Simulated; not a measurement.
# Spin valve Rh(100) / 2 Fe(100) / 7 Rh(100) / 2 Fe(100) / Rh(100) and its spacer series, part 2 of 2

Wanted: ballistic GMR of Rh(100) / 2 Fe(100) / 7 Rh(100) / 2 Fe(100) / Rh(100) and its neighbours in thickness.

unnamed code; plane-wave DFT, PBE, PAW files, collinear spin; ballistic transport by layer matching (Landauer), zero bias; PAW set soft_1.

So far, absolute magnetization (μB): step 2 (parallel, 7-layer spacer) 12.4; step 3 (other starting moments, alignment antiparallel) 12.3; step 6 (Rh(100) / 2 Fe(100) / 8 Rh(100) / 2 Fe(100) / Rh(100), spacer …) 12.3. Also lead conductance per cell (G₀): 2.17 in steps 2, 3 and 6.

In doubt: warnings of the run leave room for a lower electronic state (steps 3, 6, 10), so energies may not be the lowest and differences between runs may mislead.

## (7) Antiparallel, 8-layer spacer, spacer layers 8, alignment antiparallel

Input file input.yaml:

```yaml
crystal:
  lattice:
    - [2.6891977995, 0.0, 0.0]
    - [0.0, 2.6891977995, 0.0]
    - [0.0, 0.0, 36.9386887881]
  atoms:
    - { symbol: Rh, position: [0.0, 0.0, 0.0257392731] }
    - { symbol: Rh, position: [0.5, 0.5, 0.0772178194] }
    - { symbol: Rh, position: [0.0, 0.0, 0.1286963657] }
    - { symbol: Rh, position: [0.5, 0.5, 0.180174912] }
    - { symbol: Fe, position: [0.0, 0.0, 0.2279570925], spin: 3.0 }
    - { symbol: Fe, position: [0.5, 0.5, 0.2720429075], spin: 3.0 }
    - { symbol: Rh, position: [0.0, 0.0, 0.319825088] }
    - { symbol: Rh, position: [0.5, 0.5, 0.3713036343] }
    - { symbol: Rh, position: [0.0, 0.0, 0.4227821806] }
    - { symbol: Rh, position: [0.5, 0.5, 0.4742607269] }
    - { symbol: Rh, position: [0.0, 0.0, 0.5257392731] }
    - { symbol: Rh, position: [0.5, 0.5, 0.5772178194] }
    - { symbol: Rh, position: [0.0, 0.0, 0.6286963657] }
    - { symbol: Rh, position: [0.5, 0.5, 0.680174912] }
    - { symbol: Fe, position: [0.0, 0.0, 0.7279570925], spin: -3.0 }
    - { symbol: Fe, position: [0.5, 0.5, 0.7720429075], spin: -3.0 }
    - { symbol: Rh, position: [0.0, 0.0, 0.819825088] }
    - { symbol: Rh, position: [0.5, 0.5, 0.8713036343] }
    - { symbol: Rh, position: [0.0, 0.0, 0.9227821806] }
    - { symbol: Rh, position: [0.5, 0.5, 0.9742607269] }
magnetization:
  spin_polarized: true
kpoints:
  mp_grid: { grid: [15, 15, 1] }
hamiltonian:
  xc: pbe
  pseudopotentials: { kind: paw, paw: { folder: soft_1 } }
scf:
  occupations: { method: fermi_dirac, width: 0.05 }
output:
  transmission:
    leads: [[0, 1]]
    kmesh: [24, 24]
    e_range: [-0.27, 0.27]
    de: 0.036
  write_potential: true
  write_density: true
  volumetric_format: npy
```

The run is started by

```console
$ dft run input.yaml --threads 8 --pin off --max-ram 15360MiB --backend cpu --events-out ev --progress --plain --runs-dir out
```

Wall time 4.6 min (8 threads of Intel Xeon at 2.70GHz, shared host); peak memory 3.9 GiB; 24 min of CPU time.

Numbers from this step:

| Item | Value |
| --- | --- |
| free energy | -120368.7476 eV |
| energy at zero smearing | -120368.6458 eV |
| absolute magnetization | 12.49 μB |
| step of the lead's potential | 11.5 meV |
| conductance of the junction | 4.60e14 S/m² |
| junction conductance per cell | 0.4291 G₀ |
| estimated errors of the junction's conductance | 0.8, 0.6, 11.4, 20.6, 0.2 % (energy step, band edges, k-mesh, leads' steps, distance from neutral) |
| area resistance that the stack adds (contact term taken off, spin by spin) | 1.745 fΩ m² |

Per spin. The transmission, zone mean by energy, zero at the Fermi level:

| energy (eV) | T up | T down |
| --- | --- | --- |
| -0.270 | 0.478 | 0.48 |
| -0.234 | 0.502 | 0.504 |
| -0.198 | 0.458 | 0.456 |
| -0.162 | 0.456 | 0.463 |
| -0.126 | 0.458 | 0.459 |
| -0.090 | 0.452 | 0.451 |
| -0.054 | 0.429 | 0.434 |
| -0.018 | 0.424 | 0.424 |
| 0.018 | 0.419 | 0.419 |
| 0.054 | 0.405 | 0.405 |
| 0.090 | 0.426 | 0.430 |
| 0.126 | 0.453 | 0.453 |
| 0.162 | 0.488 | 0.491 |
| 0.198 | 0.500 | 0.494 |
| 0.234 | 0.519 | 0.524 |
| 0.270 | 0.471 | 0.469 |

The conductance of the junction is 4.6e14 S/m², 32 % under the 6.7e14 S/m² of the last finished run.

## (8) Magnetoresistance, 8-layer spacer

This step: plane-wave DFT, PBE, PAW files, collinear spin; ballistic transport by layer matching (Landauer), zero bias; (parallel - antiparallel) / antiparallel conductance; PAW set soft_1.

This step gave:

```
parallel          : 6.73e14
antiparallel      : 4.60e14
magnetoresistance : 46.37 %
```

Parallel films pass 0.673 and antiparallel ones 0.460×10¹⁵ S/m², a magnetoresistance of 46 %: one spin passes both films easily only when they are parallel.

## (9) Coupling energy, 8-layer spacer

This step: plane-wave DFT, PBE, PAW files, collinear spin; ballistic transport by layer matching (Landauer), zero bias; (E parallel - E antiparallel) / 2A, printed in mJ/m^2; PAW set soft_1.

This step gave:

* E parallel less E antiparallel: 0.01724 eV
* coupling of the two films: 19.10 mJ/m²

The antiparallel state lies lower, by 17 meV per cell.

## (10) Parallel, 9-layer spacer, spacer layers 9

The spacer grows to 9 layers, parallel moments first.

This step: plane-wave DFT, PBE, PAW files, collinear spin; ballistic transport by layer matching (Landauer), zero bias; PAW set soft_1.

System of this step: Rh(100) / 2 Fe(100) / 9 Rh(100) / 2 Fe(100) / Rh(100). The cell holds 22 atoms: 18 Rh and 4 Fe. Cell: a = 2.689 Å, b = 2.689 Å, c = 40.742 Å, α = 90.0°, β = 90.0°, γ = 90.0°. It derives from Rh and Fe. Regions: lead, 9 atoms (9 Rh); films, 13 atoms (4 Fe and 9 Rh). The structure is stacked along c, and the current runs across the ab planes.

input.yaml, the sections that differ from step 7:

```yaml
crystal:
  lattice:
    - [2.6891977995, 0.0, 0.0]
    - [0.0, 2.6891977995, 0.0]
    - [0.0, 0.0, 40.7417887881]
  atoms:
    - { symbol: Rh, position: [0.0, 0.0, 0.0233366042] }
    - { symbol: Rh, position: [0.5, 0.5, 0.0700098126] }
    - { symbol: Rh, position: [0.0, 0.0, 0.1166830211] }
    - { symbol: Rh, position: [0.5, 0.5, 0.1633562295] }
    - { symbol: Fe, position: [0.0, 0.0, 0.2066781148], spin: 3.0 }
    - { symbol: Fe, position: [0.5, 0.5, 0.2466486768], spin: 3.0 }
    - { symbol: Rh, position: [0.0, 0.0, 0.2899705621] }
    - { symbol: Rh, position: [0.5, 0.5, 0.3366437705] }
    - { symbol: Rh, position: [0.0, 0.0, 0.3833169789] }
    - { symbol: Rh, position: [0.5, 0.5, 0.4299901874] }
    - { symbol: Rh, position: [0.0, 0.0, 0.4766633958] }
    - { symbol: Rh, position: [0.5, 0.5, 0.5233366042] }
    - { symbol: Rh, position: [0.0, 0.0, 0.5700098126] }
    - { symbol: Rh, position: [0.5, 0.5, 0.6166830211] }
    - { symbol: Rh, position: [0.0, 0.0, 0.6633562295] }
    - { symbol: Fe, position: [0.5, 0.5, 0.7066781148], spin: 3.0 }
    - { symbol: Fe, position: [0.0, 0.0, 0.7466486768], spin: 3.0 }
    - { symbol: Rh, position: [0.5, 0.5, 0.7899705621] }
    - { symbol: Rh, position: [0.0, 0.0, 0.8366437705] }
    - { symbol: Rh, position: [0.5, 0.5, 0.8833169789] }
    - { symbol: Rh, position: [0.0, 0.0, 0.9299901874] }
    - { symbol: Rh, position: [0.5, 0.5, 0.9766633958] }
# magnetization, kpoints, hamiltonian, scf, output: as in step 7
```

Elapsed: 6.4 min, on 8 threads; peak memory 4.8 GiB; 38 min of CPU time.

Numbers from this step:

* free energy: -133174.6103 eV
* energy at zero smearing: -133174.4928 eV
* Fermi energy: 21.69 eV
* magnetization: 10.54 μB
* absolute magnetization: 12.34 μB
* step of the lead's potential: 7.7 meV
* conductance of the junction: 6.51e14 S/m²
* junction conductance per cell: 0.6079 G₀
* estimated errors of the junction's conductance: 0.2, 0.3, 7.9, 16.6, 0.4 % (energy step, band edges, k-mesh, leads' steps, distance from neutral)
* area resistance that the stack adds (contact term taken off, spin by spin): 1.058 fΩ m²

Per spin. Transmission, zone mean against energy, zero at the Fermi level:

| energy (eV) | T up | T down |
| --- | --- | --- |
| -0.270 | 0.869 | 0.471 |
| -0.234 | 0.840 | 0.476 |
| -0.198 | 0.871 | 0.506 |
| -0.162 | 0.860 | 0.399 |
| -0.126 | 0.844 | 0.374 |
| -0.090 | 0.815 | 0.426 |
| -0.054 | 0.778 | 0.381 |
| -0.018 | 0.764 | 0.425 |
| 0.018 | 0.755 | 0.422 |
| 0.054 | 0.797 | 0.485 |
| 0.090 | 0.825 | 0.542 |
| 0.126 | 0.803 | 0.556 |
| 0.162 | 0.776 | 0.539 |
| 0.198 | 0.730 | 0.539 |
| 0.234 | 0.766 | 0.524 |
| 0.270 | 0.699 | 0.534 |

The conductance of the junction is 6.5e14 S/m², 42 % over the 4.6e14 S/m² of the last finished run.

## (11) Antiparallel, 9-layer spacer, spacer layers 9, alignment antiparallel

Edit input.yaml of step 10 so:

```diff
@@ -21,4 +21,4 @@
     - { symbol: Rh, position: [0.0, 0.0, 0.6633562295] }
-    - { symbol: Fe, position: [0.5, 0.5, 0.7066781148], spin: 3.0 }
-    - { symbol: Fe, position: [0.0, 0.0, 0.7466486768], spin: 3.0 }
+    - { symbol: Fe, position: [0.5, 0.5, 0.7066781148], spin: -3.0 }
+    - { symbol: Fe, position: [0.0, 0.0, 0.7466486768], spin: -3.0 }
     - { symbol: Rh, position: [0.5, 0.5, 0.7899705621] }
```

Elapsed: 5 min, on 8 threads; peak memory 4.6 GiB.

Numbers from this step:

| Item | Value |
| --- | --- |
| free energy | -133174.6174 eV |
| energy at zero smearing | -133174.5020 eV |
| absolute magnetization | 12.44 μB |
| step of the lead's potential | 5.7 meV |
| lead conductance per cell | 2.166 G₀ |
| conductance of the junction | 4.83e14 S/m² |
| junction conductance per cell | 0.4506 G₀ |
| estimated errors of the junction's conductance | 1, 1, 9.4, 11.4, 0.1 % (energy step, band edges, k-mesh, leads' steps, distance from neutral) |
| area resistance that the stack adds (contact term taken off, spin by spin) | 1.641 fΩ m² |

Per spin. Table of transmission, zone mean by energy, zero at the Fermi level:

| energy (eV) | T up | T down |
| --- | --- | --- |
| -0.270 | 0.473 | 0.474 |
| -0.234 | 0.481 | 0.481 |
| -0.198 | 0.461 | 0.461 |
| -0.162 | 0.432 | 0.432 |
| -0.126 | 0.446 | 0.446 |
| -0.090 | 0.427 | 0.427 |
| -0.054 | 0.439 | 0.438 |
| -0.018 | 0.448 | 0.448 |
| 0.018 | 0.464 | 0.464 |
| 0.054 | 0.418 | 0.417 |
| 0.090 | 0.460 | 0.459 |
| 0.126 | 0.473 | 0.473 |
| 0.162 | 0.487 | 0.488 |
| 0.198 | 0.455 | 0.453 |
| 0.234 | 0.458 | 0.458 |
| 0.270 | 0.449 | 0.449 |

The conductance of the junction is 4.8e14 S/m², 26 % under the 6.5e14 S/m² of the last finished run.

## (12) All levels side by side

Times are for 8 threads of Intel Xeon at 2.70GHz, shared host. The series side by side:

| no. | spacer layers | alignment | conductance of the junction (S/m²) | magnetization (μB) | time | memory (GiB) |
| --- | --- | --- | --- | --- | --- | --- |
| 1 | 7 | parallel | 6.19e14 | 10.67 | 5 min | 4.1 |
| 2 | 7 | antiparallel | 4.70e14 | 1.17e-6 | 5.9 min | 4.2 |
| 3 | 8 | parallel | 6.73e14 | 10.74 | 5.1 min | 4.1 |
| 4 | 8 | antiparallel | 4.60e14 | 0 | 4.6 min | 3.9 |
| 5 | 9 | parallel | 6.51e14 | 10.54 | 6.4 min | 4.8 |
| 6 | 9 | antiparallel | 4.83e14 | 0 | 5 min | 4.6 |

## (13) Magnetoresistance, 9-layer spacer

This step: plane-wave DFT, PBE, PAW files, collinear spin; ballistic transport by layer matching (Landauer), zero bias; (parallel - antiparallel) / antiparallel conductance; PAW set soft_1.

This step gave:

```
parallel          : 6.51e14
antiparallel      : 4.83e14
magnetoresistance : 34.93 %
```

Parallel films pass 0.651 and antiparallel ones 0.483×10¹⁵ S/m², a magnetoresistance of 35 %: one spin passes both films easily only when they are parallel.

## (14) Coupling energy, 9-layer spacer

This step: plane-wave DFT, PBE, PAW files, collinear spin; ballistic transport by layer matching (Landauer), zero bias; (E parallel - E antiparallel) / 2A, printed in mJ/m^2; PAW set soft_1.

Numbers from this step:

| Property | Result |
| --- | --- |
| E parallel less E antiparallel | 0.009222 eV |
| coupling of the two films | 10.22 mJ/m² |

The antiparallel state lies lower, by 9.2 meV per cell.

## (15) Magnetoresistance against the spacer

This step: plane-wave DFT, PBE, PAW files, collinear spin; ballistic transport by layer matching (Landauer), zero bias; against the spacer's thickness; PAW set soft_1.

Table of magnetoresistance by spacer:

| spacer (layers) | magnetoresistance (%) |
| --- | --- |
| 7.000 | 31.6 |
| 8.000 | 46.4 |
| 9.000 | 34.9 |

## (16) Coupling against the spacer

Table of coupling of the two films by spacer:

| spacer (layers) | coupling of the two films (mJ/m²) |
| --- | --- |
| 7.000 | -11.5 |
| 8.000 | 19.1 |
| 9.000 | 10.2 |

## (17) What came out

| Quantity | Value |
| --- | --- |
| magnetoresistance, 7 spacer layers | 31.6 % |
| magnetoresistance, 8 spacer layers | 46.4 % |
| magnetoresistance, 9 spacer layers | 34.9 % |
| E parallel less E antiparallel, 7 spacer layers | -10.4 meV |
| E parallel less E antiparallel, 8 spacer layers | 17.2 meV |
| E parallel less E antiparallel, 9 spacer layers | 9.22 meV |

What this shows: The ballistic magnetoresistance lies between 32 and 46 % over these spacers. The energy difference changes sign 1 time along the series. Oscillations are known from such multilayers, but so few spacers, one k-point along the stack and the coupling across the lead don't show one. The cell repeats, so the films also couple across the lead, and with one k-point along the stack and this mesh differences under about 1 meV aren't converged. Interfaces are ideal and not relaxed. One magnetic start was tried for each arrangement, and the two spins conduct in parallel without mixing. The program's error estimates for the conductances, leads' steps apart, run from 7.4 to 11 %. The program's estimate of the error from the leads' steps alone runs to 566 %, although the steps are small; only longer leads would test it. Fe(100) is compressed by 6.2 % in plane to fit Rh(100), at its own atomic volume.

[Logs are printed without paths, hosts, clocks, repeated set-up lines and the standing remarks that a program may print on its own settings, such as how far it seeks lower states.]

[Hosts, paths, dates, database ids (printed as entryN), source tags and the programs' standing remarks are cut or masked in the printed files.]
